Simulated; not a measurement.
The compound is FeO2 (1T sheet).

The cell holds 3 atoms: 1 Fe and 2 O. Cell: a = 2.816 Å, b = 2.816 Å, c = 28.557 Å, α = 90.0°, β = 90.0°, γ = 120.0°. Vacuum lies along c.

```xyz
3
Lattice="0.0000 1.9911 1.9911 1.9911 -1.9911 0.0000 16.4876 16.4876 -16.4876" Properties=species:S:1:pos:R:3
Fe    5.3055    5.3055   -5.3055
O     7.1694    5.1783   -5.1783
O     5.4327    5.4327   -3.4416
```

The structure was relaxed with PBE. The structure was generated from a model, not taken from a measurement. The runs that relaxed it are not among those shown. The program's search for lower electronic states was switched off, so nothing shows that the state found is the lowest. PAW set soft_2, made with PBE.

A constrained-RPA run (non-magnetic PBE; Fe t2g + anion p, bands v8 to c1, 6×6×1 mesh, medium accuracy) builds 9 functions on bands 7.5 eV wide, with 16.0 electrons in the window. The bare on-site interaction is 23.6 eV and the bare J 0.89 eV.

Q: What U and J survive the screening?

On the Fe t2g shell, U = 5.68 eV (24 % of the bare value), U′ = 4.29 eV, J = 0.68 eV.

The parent state is non-magnetic and the interaction static (zero frequency); U depends on the window and the orbitals, so it belongs to this model alone. A window that holds the anion p bands defines a model with explicit ligands; its U belongs to that model and is not the U of DFT+U.

The run (SCF and constrained RPA, PBE, FeO2, 3 atoms, k-mesh 12×12×1, cutoff 420 eV, screening k-mesh 6×6×1) took 4.4 min on 4 threads of Arm Neoverse V1, shared host.

[Paths, hosts, dates, memory and timing lines, banners, echoed tables and standing remarks are left out of the program output.]

[Logs are printed without paths, hosts, clocks, repeated set-up lines and the standing remarks that a program may print on its own settings, such as how far it seeks lower states.]

[Runs of the session that timed out or met a known fault of the program may be left out.]

[Hosts, paths, dates, database ids (printed as entryN), source tags and the programs' standing remarks are cut or masked in the printed files.]
